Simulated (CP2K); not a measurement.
# Inner-shell spectrum of formic acid monohydrate, part 3 of 3

Aim: the absorption lines of gas-phase formic acid monohydrate (O K and C K edges), atom by atom, and how they depend on functional, basis and the core-level correction.

CP2K 2026.2; core excitations of formic acid monohydrate by linear-response TDDFT with core-valence separation.

So far. Step 7 (Another functional, O K edge): Against PBEh(45%) in aug-cc-pVDZ, the leading lines move by -8.55 eV (O1, to 521.65), -7.78 eV (O3, to 519.78) and -8.47 eV (O4, to 521.71); the strength of O1's goes from 0.0201 to 0.0163. The next line of O1 over the strength cut lies 1.59 eV higher, against 2.18. Step 8 (Another basis, O K edge): Against PBEh(45%) in aug-cc-pVDZ, the leading lines move by -0.47 eV (O1, to 529.73), -0.58 eV (O3, to 526.98) and -0.45 eV (O4, to 529.73).

### 9. Another functional, C K edge

Level of this step: core excitations by linear-response TDDFT with core-valence separation, all-electron GAPW, PBEh(60%) (CP2K).

Changed: functional from PBEh(45%) to PBEh(60%).

run.inp

```
&GLOBAL
  PROJECT mol
  RUN_TYPE ENERGY
  PRINT_LEVEL LOW
  PREFERRED_DIAG_LIBRARY SCALAPACK
&END GLOBAL
&FORCE_EVAL
  &DFT
    BASIS_SET_FILE_NAME EMSL_BASIS_SETS
    POTENTIAL_FILE_NAME POTENTIAL
    AUTO_BASIS RI_XAS MEDIUM
    CHARGE 0
    &MGRID
      CUTOFF 300
      REL_CUTOFF 50
      NGRIDS 5
    &END MGRID
    &QS
      METHOD GAPW
    &END QS
    &POISSON
      PERIODIC NONE
      PSOLVER WAVELET
    &END POISSON
    &SCF
      SCF_GUESS ATOMIC
      EPS_SCF 1.0E-07
      MAX_SCF 60
    &END SCF
    &XC
      &XC_FUNCTIONAL
        &HYB_GGA_XC_PBEH
          _BETA 0.60
        &END HYB_GGA_XC_PBEH
      &END XC_FUNCTIONAL
      &HF
        FRACTION 0.6
        &MEMORY
          MAX_MEMORY 4800
        &END MEMORY
      &END HF
    &END XC
    &XAS_TDP
      &DONOR_STATES
        DEFINE_EXCITED BY_INDEX
        ATOM_LIST 2
        STATE_TYPES 1s
        N_SEARCH 4
        LOCALIZE
      &END DONOR_STATES
      TAMM_DANCOFF T
      N_EXCITED 24
      GRID C 150 200
      &KERNEL
        RI_REGION 3
        &XC_FUNCTIONAL
          &HYB_GGA_XC_PBEH
            _BETA 0.60
          &END HYB_GGA_XC_PBEH
        &END XC_FUNCTIONAL
        &EXACT_EXCHANGE
          FRACTION 0.6
        &END EXACT_EXCHANGE
      &END KERNEL
    &END XAS_TDP
    &LOCALIZE
    &END LOCALIZE
  &END DFT
  &SUBSYS
    &CELL
      ABC 14 14 14
      PERIODIC NONE
    &END CELL
    &TOPOLOGY
      &CENTER_COORDINATES
      &END CENTER_COORDINATES
    &END TOPOLOGY
    &COORD
      O     0.136023   -0.643003    1.232063
      C     0.153620   -1.406383    0.133492
      O     0.046315   -1.004231   -1.016701
      O    -0.128832    1.656525   -0.201097
      H     0.018917    0.307923    0.945822
      H     0.279747   -2.471168    0.398515
      H    -0.137536    1.026379   -0.953582
      H    -0.368255    2.533959   -0.538511
    &END COORD
    &KIND O
      BASIS_SET aug-cc-pVDZ
      POTENTIAL ALL
    &END KIND
    &KIND C
      BASIS_SET aug-cc-pVDZ
      POTENTIAL ALL
    &END KIND
    &KIND H
      BASIS_SET aug-cc-pVDZ
      POTENTIAL ALL
    &END KIND
  &END SUBSYS
&END FORCE_EVAL
```

Run with:

```bash
$ OMP_NUM_THREADS=2 cp2k.psmp -i run.inp -o run.out
```

Numbers of over 12 decimals in the logs are rounded to 6 here.

The program printed:

```text
 [... SCF ...]
 Total energy:                                              -265.969816
 [...]
  # Start of calculations for donor state of type 1s for atom   2 of kind C
    The following localized MO(s) have been associated with the donor state(s)
    based on the overlap with the components of a minimal STO basis:
                                             Spin   MO index     overlap(sum)
                                                1          4          1.00011
    The next best overlap for spin 1 is 0.00000 for MO with index    1
    Mulliken population analysis retricted to the associated MO(s) yields:
                                                  Spin  MO index     charge
                                                     1         4      1.001
    Calculations done:
    First singlet XAS excitation energy (eV):                286.797444
  !===========================================================================!
  !     End of TDDFPT driven X-rays absorption spectroscopy calculations      !
  !===========================================================================!
 ENERGY| Total FORCE_EVAL ( QS ) energy [hartree]           -265.969816
```

It took 59 s on 2 threads of Arm Neoverse V1, shared host; peak memory 1.7 GiB.

Against PBEh(45%) in aug-cc-pVDZ, the leading line moves by +3.54 eV, to 286.80 eV; the strength of C2's goes from 0.0768 to 0.0853. The next line of C2 over the strength cut lies 5.87 eV higher, against 4.74.

### 10. Another basis, C K edge

Changed: basis from aug-cc-pVDZ to 6-311G**. The orbitals of the earlier run with this functional and basis are copied in, so most of the SCF is skipped.

run.inp

```
&GLOBAL
  PROJECT mol
  RUN_TYPE ENERGY
  PRINT_LEVEL LOW
  PREFERRED_DIAG_LIBRARY SCALAPACK
&END GLOBAL
&FORCE_EVAL
  &DFT
    BASIS_SET_FILE_NAME EMSL_BASIS_SETS
    POTENTIAL_FILE_NAME POTENTIAL
    AUTO_BASIS RI_XAS MEDIUM
    CHARGE 0
    &MGRID
      CUTOFF 300
      REL_CUTOFF 50
      NGRIDS 5
    &END MGRID
    &QS
      METHOD GAPW
    &END QS
    &POISSON
      PERIODIC NONE
      PSOLVER WAVELET
    &END POISSON
    &SCF
      SCF_GUESS RESTART
      EPS_SCF 1.0E-07
      MAX_SCF 60
    &END SCF
    &XC
      &XC_FUNCTIONAL
        &HYB_GGA_XC_PBEH
          _BETA 0.45
        &END HYB_GGA_XC_PBEH
      &END XC_FUNCTIONAL
      &HF
        FRACTION 0.45
        &MEMORY
          MAX_MEMORY 4800
        &END MEMORY
      &END HF
    &END XC
    &XAS_TDP
      &DONOR_STATES
        DEFINE_EXCITED BY_INDEX
        ATOM_LIST 2
        STATE_TYPES 1s
        N_SEARCH 4
        LOCALIZE
      &END DONOR_STATES
      TAMM_DANCOFF T
      N_EXCITED 24
      GRID C 150 200
      &KERNEL
        RI_REGION 3
        &XC_FUNCTIONAL
          &HYB_GGA_XC_PBEH
            _BETA 0.45
          &END HYB_GGA_XC_PBEH
        &END XC_FUNCTIONAL
        &EXACT_EXCHANGE
          FRACTION 0.45
        &END EXACT_EXCHANGE
      &END KERNEL
    &END XAS_TDP
    &LOCALIZE
    &END LOCALIZE
  &END DFT
  &SUBSYS
    &CELL
      ABC 14 14 14
      PERIODIC NONE
    &END CELL
    &TOPOLOGY
      &CENTER_COORDINATES
      &END CENTER_COORDINATES
    &END TOPOLOGY
    &COORD
      O     0.136023   -0.643003    1.232063
      C     0.153620   -1.406383    0.133492
      O     0.046315   -1.004231   -1.016701
      O    -0.128832    1.656525   -0.201097
      H     0.018917    0.307923    0.945822
      H     0.279747   -2.471168    0.398515
      H    -0.137536    1.026379   -0.953582
      H    -0.368255    2.533959   -0.538511
    &END COORD
    &KIND O
      BASIS_SET 6-311G**
      POTENTIAL ALL
    &END KIND
    &KIND C
      BASIS_SET 6-311G**
      POTENTIAL ALL
    &END KIND
    &KIND H
      BASIS_SET 6-311G**
      POTENTIAL ALL
    &END KIND
  &END SUBSYS
&END FORCE_EVAL
```

The program printed:

```text
 [... SCF ...]
 Total energy:                                              -265.994002
 [...]
  # Start of calculations for donor state of type 1s for atom   2 of kind C
    The following localized MO(s) have been associated with the donor state(s)
    based on the overlap with the components of a minimal STO basis:
                                             Spin   MO index     overlap(sum)
                                                1          4          1.00033
    The next best overlap for spin 1 is 0.00000 for MO with index    1
    Mulliken population analysis retricted to the associated MO(s) yields:
                                                  Spin  MO index     charge
                                                     1         4      1.001
    Calculations done:
    First singlet XAS excitation energy (eV):                283.065342
  !===========================================================================!
  !     End of TDDFPT driven X-rays absorption spectroscopy calculations      !
  !===========================================================================!
 ENERGY| Total FORCE_EVAL ( QS ) energy [hartree]           -265.994002
```

It took 8.8 s on 2 threads; peak memory 1.5 GiB.

Against PBEh(45%) in aug-cc-pVDZ, the leading line moves by -0.20 eV, to 283.06 eV. The next line of C2 over the strength cut lies 5.21 eV higher, against 4.74.

| atom | energy (eV) | states | strength, one atom |
| --- | --- | --- | --- |
| C2 (bonded to 2 O and H) | 283.06 | 1 | 0.0793 |
|  | 288.27 | 1 | 0.0280 |
|  | 289.47 | 1 | 0.0033 |
|  | 290.48 | 1 | 0.0270 |

### 11. The O K edge level by level

```
           level  exact exchange (%)  O1 (eV)  O3 (eV)  O4 (eV)
            PBE0                  25   521.65   519.78   521.71
       PBEh(45%)                  45   530.20   527.56   530.18
PBEh(45%) + GW2X                  45   535.51   532.50   536.10
```

Leading lines.

### 12. The C K edge level by level

| level | exact exchange (%) | C2 (eV) |
| --- | --- | --- |
| PBEh(45%) | 45 | 283.26 |
| PBEh(60%) | 60 | 286.80 |
| PBEh(45%) + GW2X | 45 | 290.53 |

Leading lines.

### 13. Summary of results

```json
{
  "O 1s ionisation energy, PBEh(45%) + GW2X": "O1 539.75, O3 538.19 and O4 539.53 eV",
  "C 1s ionisation energy, PBEh(45%) + GW2X": "C2 297.29 eV",
  "O K edge, leading lines, PBEh(45%) + GW2X": "O1 535.51 eV, O3 532.50 eV and O4 536.10 eV",
  "C K edge, leading lines, PBEh(45%) + GW2X": "C2 290.53 eV"
}
```

What this shows: At the O K edge the leading line of O1 moves from 521.6 eV (PBE0) to 530.2 eV (PBEh(45%)); with GW2X it lies at 535.5 eV (PBEh(45%)). At PBEh(45%) + GW2X the leading lines run from O3 (bonded to C, takes 1 H bond) to O4 (bonded to 2 H, gives 1 H bond, takes 1) over 3.60 eV. At the C K edge the leading line of C2 moves from 283.3 eV (PBEh(45%)) to 286.8 eV (PBEh(60%)); with GW2X it lies at 290.5 eV (PBEh(45%)). Lines are vertical, at one geometry, with no vibrational structure. GW2X ionisation energies and lines can be off by 1 to 2 eV either way, and a good line position may hide errors that cancel. These values hold no scalar relativity, about 0.4 eV for O 1s. Rydberg lines, and the discretised continuum above threshold, depend on the basis and the box. This is one low-energy arrangement of the cluster, relaxed without a dispersion correction; others exist.

[Banner, clock and machine lines of the logs are left out without a mark of their own.]

[Logs are printed without paths, hosts, clocks, repeated set-up lines and the standing remarks that a program may print on its own settings, such as how far it seeks lower states.]

[Hosts, paths, dates, database ids (printed as entryN), source tags and the programs' standing remarks are cut or masked in the printed files.]
